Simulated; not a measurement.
## Quasiparticle gap of RuIBr (1T monolayer (Janus))

Aim: the quasiparticle gap of RuIBr (1T monolayer (Janus)), starting from PBE.

Method: PBE, then G0W0 on it, plane waves, PAW.

**1. Set-up**

The cell holds 3 atoms: 1 Ru, 1 Br and 1 I. Its edges and angles: a = 3.905 Å, b = 3.905 Å, c = 28.700 Å, α = 90.0°, β = 90.0°, γ = 120.0°. Vacuum lies along c.

The structure was relaxed with PBE. The runs that relaxed it are not among those shown. Spin-orbit coupling is left out unless a step names it. The default PAW set here is soft_2. Its files were made with PBE. The Coulomb interaction is cut off across the vacuum.

**2. The PBE band structure**

Levels along a band path and on the mesh show where this functional puts the band edges.

This step: DFT, PBE, plane waves, PAW.

File input.yaml:

```yaml
crystal:
  lattice:
    - [3.9048318682, 0.0, 0.0]
    - [-1.9524159341, 3.3816835953, 0.0]
    - [0.0, 0.0, 28.7]
  atoms:
    - { symbol: Ru, position: [0.0, 0.0, 0.4991747344] }
    - { symbol: Br, position: [0.3333333333, 0.6666666667, 0.547480583] }
    - { symbol: I, position: [0.6666666667, 0.3333333333, 0.452519417] }
  periodic: [true, true, false]
kpoints:
  mp_grid: { grid: [6, 6, 1] }
  band_path:
    path:
      - [0, 0, 0]
      - [0.5, 0, 0]
      - [0.3333333333333, 0.3333333333333, 0]
      - [0, 0, 0]
    npoints: 10
hamiltonian:
  xc: pbe
scf:
  occupations: { method: fermi_dirac, width: 0.02 }
  n_extra_bands: 5
output:
  eigenvalues: true
  write_density: true
  write_potential: true
  elf: true
  volumetric_format: npy
```

Command:

```
dft run input.yaml --threads 8 --pin off --max-ram 13824MiB --backend cpu --events-out ev --progress --plain --runs-dir out
```

Numbers of over 12 decimals in the logs are rounded to 6 here.

The program printed:

```text
scf.n_extra_bands = 5 over 20 filled bands (N_el = 40.0): the run solves 25 bands
Engine: dft, aarch64-unknown-linux-gnu
Pseudopotentials: kind: paw
Pseudopotential: Ru, paw, valence charge 16, recommended cutoff 420 eV (normal), Ru.paw
Pseudopotential: Br, paw, valence charge 7, recommended cutoff 420 eV (normal), Br.paw
Pseudopotential: I, paw, valence charge 17, recommended cutoff 420 eV (normal), I.paw
Functional definition: PBE
  parameter kappa = 0.804
  parameter beta = 0.066725
  exchange = pbe_x(kappa = kappa, mu = beta*pi^2/3)
  correlation = pbe_c(beta = beta)
Crystal: 3 atoms, lattice volume = 378.981 Å³
Basis set: ecut = 420 eV, 7487 PW (Γ)
Bands: 25, of which v1, the nominal top of the filled ones, is band 20 counted from 1 (19 counted from 0)
Symmetry: 6 space group operations
Space group: P3m1 (ITA 156), of the structure as read, at distance tolerance 7.2e-5 Å
k-points: 7 of 36 (time reversal used)
Non-local potential: Ru, projectors of the file, l = 0: 3, l = 1: 2, l = 2: 2, l = 3: 1
Non-local potential: Br, projectors of the file, l = 0: 2, l = 1: 2, l = 2: 2
Non-local potential: I, projectors of the file, l = 0: 2, l = 1: 2, l = 2: 2, l = 3: 2
PAW form: soft (Blöchl's): semilocal exchange-correlation on the pseudo side does not see the compensation charge
PAW one-centre angular grid: Ru, 590 points (default); XC on 64 Gauss nodes
PAW one-centre angular grid: Br, 110 points (default); XC on 64 Gauss nodes
PAW one-centre angular grid: I, 590 points (default); XC on 64 Gauss nodes
Initial density: superposition of atomic densities (neutral atoms: chi_scale 0, normalization atom), corrected by the library's trained network
Initial wavefunctions: pseudopotential atomic-orbital guess
Functional: x = pbe(κ = 0.804, μ = 0.219515), c = pbe(β = 0.066725)
SCF iter   1: F=—  HF=-16174.848214 eV  |F-HF|=—  |Δ(HF+E_count)|=         —  Δρ=1.74e-3  dr2=1.14e-2  ethr=1.77e-3  ⟨swp⟩=16.4  Hψ=1497  notcnv=0
preconditioner: auto → Resta (q_TF=auto, 1.876 Å⁻¹)  ε∞=2.0  [insulator: Δε(μ)=1.241 eV  Ē_g=8.828 eV  σ=0.020 eV  W_gap=1.00  n_scr=34 (ndim 8)  ℏωp=8.9 eV  f_vac=0.772  D(μ)=0.00/eV (n_scr^D=0)  ε∞_Penn≈2.0  vacuum switching on, ρ_ref=5.7e-3 e/Å³]
SCF iter   2: F=—  HF=-16174.849915 eV  |F-HF|=—  |Δ(HF+E_count)|=   1.70e-3  Δρ=1.02e-3  dr2=7.37e-3  ethr=2.86e-5  ⟨swp⟩=4.9  Hψ=533  notcnv=0  defer=7
SCF iter   3: F=—  HF=-16174.849125 eV  |F-HF|=—  |Δ(HF+E_count)|=   7.90e-4  Δρ=4.56e-4  dr2=6.41e-4  ethr=1.84e-5  ⟨swp⟩=2.9  Hψ=265  notcnv=0  defer=7
SCF iter   4: F=—  HF=-16174.849609 eV  |F-HF|=—  |Δ(HF+E_count)|=   4.84e-4  Δρ=1.67e-4  dr2=1.91e-4  ethr=1.60e-6  ⟨swp⟩=3.3  Hψ=319  notcnv=0  defer=7
SCF iter   5: F=—  HF=-16174.849698 eV  |F-HF|=—  |Δ(HF+E_count)|=   8.92e-5  Δρ=8.64e-5  dr2=4.07e-5  ethr=4.78e-7  ⟨swp⟩=3.0  Hψ=310  notcnv=0  defer=7
SCF iter   6: F=—  HF=-16174.849845 eV  |F-HF|=—  |Δ(HF+E_count)|=   1.47e-4  Δρ=3.19e-5  dr2=2.98e-6  ethr=1.02e-7  ⟨swp⟩=3.1  Hψ=347  notcnv=0  defer=7
SCF iter   7: F=—  HF=-16174.849855 eV  |F-HF|=—  |Δ(HF+E_count)|=   9.54e-6  Δρ=9.82e-6  dr2=4.18e-7  ethr=7.44e-9  ⟨swp⟩=3.3  Hψ=315  notcnv=0  defer=7
SCF iter   8: F=-16174.849856 eV  HF=-16174.849856 eV  |F-HF|=2.17e-8  |Δ(HF+E_count)|=   1.03e-6  Δρ=1.71e-6  dr2=1.15e-8  ethr=2.50e-10  ⟨swp⟩=15.1  Hψ=696  notcnv=0
SCF 1 converged in 8 iterations: F = -16174.849856 eV  dr2 = 1.15e-8
  greatest PAW one-centre occupation: 0.999 electrons in one spin orbital (limit 2), on the I atom at site 2 (counted from 0), in its partial waves of l = 2
NSCF: frozen V_eff on 31 k-points
WARN: The output density's exchange-correlation potential varies sharply where the density is thin. Do not read a vacuum level from v_tot or v_xc, or from such a field of the output density. On a cell that repeats whose density bears no net charge and no dipole along the vacuum's axis use v_es (v_loc + v_h of the components); under efield.dipole_correction with no amplitude use v_es + v_field, which holds any externa [...]
SCF converged after 8 iterations
Free energy (F): -16174.849856 eV
Harris-Foulkes:  -16174.849856 eV  (|F-HF|=2.17e-8)
Internal energy: -16174.849856 eV  (E = F + TS)
E sigma→0 (E₀):  -16174.849856 eV
Fermi energy:    -4.145937 eV
--- Per-component energies (eV) ---
  E_band       = -1154.551312
  E_kinetic    = 838.728545
  E_local      = -68521.259446  (includes V_loc(G=0)·N_el)
  E_nonlocal   = 326.665181
  E_hartree    = 33661.922895
  E_xc         = -581.562228
  E_vxc        = -469.459337  (∫ρ·V_xc dr)
  E_paw        = -10526.058536  (= ΣΔE_a)
  E_vpaw       = -653.070166  (= ΣTr[D̂ρ^β])
  E_aug_tail   = -0.000180  (compensation charges beyond the density's cutoff)
  E_ewald      = 28626.713913
  E_smearing   = -0.000000  (= −TS)
  E_closure    = 0.000000  (closes the sum)
  Σ components = -16174.849856   (vs F -16174.849856, Δ=0.00e0)
--- Band table (eV; the first three rows and the last of 7) ---
  k-point 0: bands = [... 16 lower, -6.7586, -5.8625, -5.8625, -4.9676, -2.6725, -2.6725, -1.3232 (-1.3236°), -0.4472, ... 1 higher]
  k-point 1: bands = [... 16 lower, -6.8797, -5.6717, -5.3487, -4.7819, -3.4731, -2.9134, -0.7533 (-0.7546°), 0.0470, ... 1 higher]
  k-point 2: bands = [... 16 lower, -7.3021, -5.7085, -5.1770, -4.8981, -3.3956, -2.9728, -0.3141 (-0.3142°), 0.5729, ... 1 higher]
  k-point 6: bands = [... 16 lower, -8.2748, -5.5537, -5.0036, -4.9598, -3.5270, -3.2158, 0.9055, 1.4495, ... 1 higher]
  ° read free of the cell's end (the report's vacuum.weakly_bound_levels)
```

It took 3.8 s on 8 threads of Arm Neoverse V1, shared host; peak memory 0.81 GiB; 24 s of CPU time.

Reading the cycles: dr2 is the Hartree energy of the density residual (eV), the measure of convergence; HF is the Harris–Foulkes estimate of the energy, which meets the free energy F at convergence.

Numbers from this step:

```
filled bands                    : 20
gap                             : 1.147 eV
valence top at                  : k = (0.200, 0.000, 0.000)
conduction bottom at            : k = (0.250, 0.000, 0.000)
least direct gap                : 1.165 eV
cell height                     : 28.70 Å
thickness between outer atoms   : 2.725 Å
ionisation potential (top face) : 5.182 eV
electron affinity (top face)    : 4.034 eV
```

Over mesh and path the gap is 1.147 eV, from k = (0.200, 0.000, 0.000) to k = (0.250, 0.000, 0.000). The least direct gap found is 1.165 eV, at k = (0.250, 0.000, 0.000). On the 6×6×1 mesh alone the same run gives 1.255 eV, so that mesh misses an edge of PBE: 1.255 − 1.147 = +0.108 eV. The program's warnings for this run: xc potential rough in thin density.

Electronic bands along the path, in eV, zero at the top of the highest nominally filled band:

| point | band 17 | band 18 | band 19 | band 20 | band 21 | band 22 | band 23 | band 24 |
| --- | --- | --- | --- | --- | --- | --- | --- | --- |
| Γ | -1.99 | -1.10 | -1.10 | -0.20 | 2.09 | 2.09 | 3.44 | 4.32 |
| halfway | -2.19 | -0.91 | -0.41 | -0.02 | 1.15 | 1.76 | 4.43 | 5.06 |
| M | -3.04 | -1.00 | -0.52 | -0.37 | 1.82 | 1.91 | 4.40 | 5.01 |
| halfway | -3.14 | -0.77 | -0.42 | -0.29 | 1.42 | 1.74 | 4.96 | 6.02 |
| K | -3.51 | -0.79 | -0.24 | -0.19 | 1.24 | 1.55 | 5.67 | 6.22 |
| halfway | -2.26 | -0.73 | -0.34 | -0.11 | 1.32 | 1.36 | 4.74 | 5.53 |
| Γ | -1.99 | -1.10 | -1.10 | -0.20 | 2.09 | 2.09 | 3.44 | 4.32 |

Electrostatic potential energy in the ca plane at fractional y = 0.000, with atoms of Ru within 0.2 Å of it. With pseudopotentials it is smooth inside the atoms' cores, unlike the true potential.

Ten even steps from '0' (-36 eV) to '9' (0 eV), each cell a mean:
```
99999999999999999710001799999999999999999999
99999999999999999851005899999999999999999999
99999999999999988887678899999999999999999999
99999999999999887788888888999999999999999999
99999999999999876678998888999999999999999999
99999999999999876788998888999999999999999999
99999999999999988888888889999999999999999999
99999999999999998874247899999999999999999999
99999999999999999730002799999999999999999999
99999999999999999700000699999999999999999999
```
Columns run along c (16.0 Å, from fractional 0.24 to 0.80 of the cell; values clipped at the 3rd and 97th percentile), rows up along a (3.9 Å). Atoms in or near the plane, at fractional coordinates: Ru at (0.50, 0.00).

Valence density in the ca plane at fractional y = 0.000, with atoms of Ru within 0.2 Å of it. It is the smooth field of the valence electrons, not physical close to the nuclei.

Ten steps, logarithmic in the rise over the least value, from '0' (0.00 × 1e0 e/Å³) to '9' (9.82 × 1e0 e/Å³), each cell a mean:
```
00000000000000012369997310000000000000000000
00000000000000012346774211000000000000000000
00000000000000112233432221100000000000000000
00000000000001123332222222100000000000000000
00000000000001233332122332110000000000000000
00000000000001223332222332100000000000000000
00000000000000122333322222100000000000000000
00000000000000112235553211000000000000000000
00000000000000012358985311000000000000000000
00000000000000012479997420000000000000000000
```
Columns run along c (16.0 Å, from fractional 0.24 to 0.80 of the cell), rows up along a (3.9 Å). Atoms in or near the plane, at fractional coordinates: Ru at (0.50, 0.00).

**3. G0W0 on the 6×6×1 mesh**

G0W0 replaces the xc potential by a self-energy built once from the orbitals of the start. Levels are corrected in the window of bands that the input names, at points of the mesh.

This step: G0W0 on PBE, plane waves, PAW.

input.yaml, the sections that differ from step 2:

```yaml
kpoints:
  mp_grid: { grid: [6, 6, 1] }
scf:
  occupations: { method: fixed }
  convergence: { dr2_threshold: 1.0e-10 }
gw:
  n_empty_bands: 503
  ecut_chi: 70.0
  qp_bands: [v2, c2]
  qp_kpoints: band_edges
  screening: { model: contour_deformation }
# crystal, hamiltonian: as in step 2
# output: removed
```

The program printed:

```text
[...]
Crystal: 3 atoms, lattice volume = 378.981 Å³
Basis set: ecut = 420 eV, 7487 PW (Γ)
Bands: 24, of which v1, the nominal top of the filled ones, is band 20 counted from 1 (19 counted from 0)
Symmetry: 6 space group operations
[...]
k-points: 7 of 36 (time reversal used)
[...]
SCF iter   1: F=—  HF=-16174.849021 eV  |F-HF|=—  |Δ(HF+E_count)|=         —  Δρ=1.75e-3  dr2=1.08e-2  ethr=1.77e-3  ⟨swp⟩=7.7  Hψ=980  notcnv=0  defer=14
[...]
SCF iter  10: F=-16174.849856 eV  HF=-16174.849856 eV  |F-HF|=8.00e-11  |Δ(HF+E_count)|=   1.27e-9  Δρ=6.10e-8  dr2=1.03e-11  ethr=1.00e-12  ⟨swp⟩=19.6  Hψ=1102  notcnv=0
SCF 1 converged in 10 iterations: F = -16174.849856 eV  dr2 = 1.03e-11
[...]
NSCF: frozen V_eff on 7 k-points
G₀W₀ screening: q 1/7
[... further progress lines ...]
SCF converged after 10 iterations
Free energy (F): -16174.849856 eV
[...]
Internal energy: -16174.849856 eV  (E = F + TS)
E sigma→0 (E₀):  -16174.849856 eV
Fermi energy:    -4.781835 eV
[...]
--- Band table (eV; the first three rows and the last of 7) ---
  k-point 0: bands = [... 16 lower, -6.7585, -5.8625, -5.8625, -4.9675, -2.6725, -2.6725, -1.3234, -0.4480]
  k-point 1: bands = [... 16 lower, -6.8796, -5.6716, -5.3487, -4.7818, -3.4730, -2.9133, -0.7538, 0.0465]
  k-point 2: bands = [... 16 lower, -7.3020, -5.7085, -5.1769, -4.8981, -3.3955, -2.9727, -0.3142, 0.5724]
  k-point 6: bands = [... 16 lower, -8.2747, -5.5536, -5.0036, -4.9597, -3.5269, -3.2158, 0.9055, 1.4496]
--- G₀W₀: contour deformation, 7 samples at zero and on the imaginary axis and 1 off it, 36 q-points, 503 empty bands' worth ---
  eigenvalues of the whole cell's RPA ε∞ on this k-mesh (on a slab, of 1 + 4πα/V) = 1.1599, 3.1280, 3.1280; static W/v taken at q = 0 is 0.526581
  bands read: the sum over 523 bands ends inside a degenerate multiplet in 1 slot, whose members it reads at an even weight; the widest, k=0: bands 523 to 524 (counted from 1) at 1/2 each
  gw.qp_kpoints: band_edges: 7 of 7 stored k-points solved, in 1 pass; an edge of the gap read off the rows below is read off those points alone
  `?` marks the rows in doubt; gw_qp.tsv's column doubts and the gw_qp event give each row's grounds
    ik  band        ε_KS         Σx   Σc(E_QP)       V_xc       Z   E_QP_lin       E_QP  E_QP is
     0    19     -5.8625   -25.5606     3.7648   -21.8370  0.5844    -5.8216    -5.8212  root ?
     0    20     -4.9675   -24.9822     3.6265   -21.2647  0.6426    -5.0591    -5.0585  root
     0    21     -2.6725   -16.8118    -3.9608   -21.5125  0.6426    -1.8624    -1.9325  root
     0    22     -2.6725   -16.8118    -3.9608   -21.5125  0.6426    -1.8624    -1.9325  root
     1    19     -5.3487   -25.3490     3.5564   -21.7317  0.6390    -5.4099    -5.4096  root
     1    20     -4.7818   -25.4344     3.5153   -21.8320  0.6557    -4.8694    -4.8689  root
     1    21     -3.4730   -15.7065    -3.6577   -20.1566  0.6888    -2.6291    -2.6806  root
     1    22     -2.9133   -16.3801    -4.0771   -21.2183  0.6589    -2.0720    -2.1522  root
     2    19     -5.1769   -26.5978     3.8823   -22.7060  0.6364    -5.1864    -5.1864  root
     2    20     -4.8981   -26.5405     3.7884   -22.7238  0.6460    -4.9264    -4.9263  root
     2    21     -3.3955   -16.3541    -3.9693   -21.1465  0.6777    -2.5098    -2.5724  root
     2    22     -2.9727   -16.4926    -4.2047   -21.4665  0.6576    -2.1135    -2.2036  root
     3    19     -5.2871   -27.2279     4.0282   -23.2489  0.6227    -5.2381    -5.2379  root
     3    20     -5.1386   -26.8741     4.0978   -22.7795  0.6290    -5.1354    -5.1354  root
     3    21     -2.9471   -17.1934    -4.4700   -22.4551  0.6479    -2.0543    -2.1554  root ?
     3    22     -2.8612   -16.8834    -4.1384   -21.7972  0.6484    -2.0104    -2.0858  root
     4    19     -5.1036   -24.7629     3.3605   -21.2904  0.6550    -5.2165    -5.2156  root
     4    20     -4.8801   -26.4194     3.7021   -22.6869  0.6476    -4.9105    -4.9104  root
     4    21     -3.4485   -15.4558    -3.8842   -20.1315  0.6848    -2.6033    -2.6571  root
     4    22     -3.4054   -16.1262    -4.1139   -21.0737  0.6790    -2.5070    -2.5717  root
     5    19     -5.2325   -26.9135     3.9307   -23.0162  0.6269    -5.1993    -5.1991  root
     5    20     -5.0020   -25.8897     3.6860   -22.1401  0.6487    -5.0659    -5.0656  root
     5    21     -3.4150   -16.2083    -3.8227   -20.8364  0.6778    -2.5511    -2.6095  root
     5    22     -3.0451   -16.9302    -4.4961   -22.2400  0.6554    -2.1369    -2.2312  root
     6    19     -5.0036   -26.2525     3.6230   -22.5979  0.6478    -5.0352    -5.0351  root
     6    20     -4.9597   -26.3792     3.8526   -22.4719  0.6479    -5.0146    -5.0144  root
     6    21     -3.5269   -16.2128    -4.0107   -21.0556  0.6773    -2.6334    -2.6949  root
     6    22     -3.2158   -16.4677    -4.4570   -21.7623  0.6665    -2.3022    -2.3782  root
```

Elapsed: 3.6 min, on 8 threads; peak memory 9.1 GiB; 28 min of CPU time.

This step gave:

* bands summed: 523
* plane waves in the screening matrix: 513
* q-points in the mesh: 36
* G0W0 gap over the corrected points: 2.174 eV
* k of the valence top: 0, 0.1667, 0
* k of the conduction bottom: 0.3333, 0.3333, 0
* starting gap on the mesh: 1.255 eV
* Z at the valence top: 0.6557
* Z at the conduction bottom: 0.6773
* least direct G0W0 gap over the corrected points: 2.188 eV

Over all 7 irreducible mesh points the G0W0 gap is 2.174 eV, from k = (0.000, 0.167, 0.000) to k = (0.333, 0.333, 0.000). The PBE gap of this run on the mesh is 1.255 eV. The two states that bound the G0W0 gap lie that far apart at the start, so the correction of the gap is 2.174 − 1.255 = +0.919 eV. The program marks 2 of the 28 corrected levels as in doubt (Z under floor, energies apart), neither edge state among them.

Labels follow the order of the start: v1 is the top filled band, c1 the lowest empty one; levels that stay degenerate share a row, the window can cut a multiplet, doubted levels are not marked in this list, bands outside the window were not corrected, and the list may be a part of the corrected levels. Levels before and after the correction, in eV, zero at the valence-band top of each column:

|  | conduction bottom | valence top |
| --- | --- | --- |
| Kohn-Sham | 1.25 | 0.00 |
| G0W0 | 2.17 | 0.00 |

```csv
,level,occupation,energy (eV)
Kohn-Sham,(0 0.167 0) v2,2,-0.567
Kohn-Sham,(0 0.167 0) v1,2,0.000
Kohn-Sham,(0 0.167 0) c1,0,1.309
Kohn-Sham,(0 0.167 0) c2,0,1.869
Kohn-Sham,(0.333 0.333 0) v2,2,-0.222
Kohn-Sham,(0.333 0.333 0) v1,2,-0.178
Kohn-Sham,(0.333 0.333 0) c1,0,1.255
Kohn-Sham,(0.333 0.333 0) c2,0,1.566
G0W0,(0 0.167 0) v2,2,-0.541
G0W0,(0 0.167 0) v1,2,0.000
G0W0,(0 0.167 0) c1,0,2.188
G0W0,(0 0.167 0) c2,0,2.717
G0W0,(0.333 0.333 0) v2,2,-0.166
G0W0,(0.333 0.333 0) v1,2,-0.146
G0W0,(0.333 0.333 0) c1,0,2.174
G0W0,(0.333 0.333 0) c2,0,2.491
```

The parts of the quasiparticle energy for the two states that bound the G0W0 gap, in eV on the run's own scale (QP = start + Σx + Σc − Vxc, with Σc at the quasiparticle energy):

| edge | k | band | start | Σx | Σc | Vxc | Z | QP |
| --- | --- | --- | --- | --- | --- | --- | --- | --- |
| valence top | (0.000, 0.167, 0.000) | 20 | −4.782 | −25.434 | 3.515 | −21.832 | 0.656 | −4.869 |
| conduction bottom | (0.333, 0.333, 0.000) | 21 | −3.527 | −16.213 | −4.011 | −21.056 | 0.677 | −2.695 |

[end of part 1 of 2]

[Paths, hosts, dates, memory and timing lines, banners, echoed tables and standing remarks are left out of the program output.]

[Logs are printed without paths, hosts, clocks, repeated set-up lines and the standing remarks that a program may print on its own settings, such as how far it seeks lower states.]

[Runs of the session that timed out or met a known fault of the program may be left out.]

[Cells called generated may have been cut or substituted from an entry of the Crystallography Open Database or the Materials Project.]

[Hosts, paths, dates, database ids (printed as entryN), source tags and the programs' standing remarks are cut or masked in the printed files.]
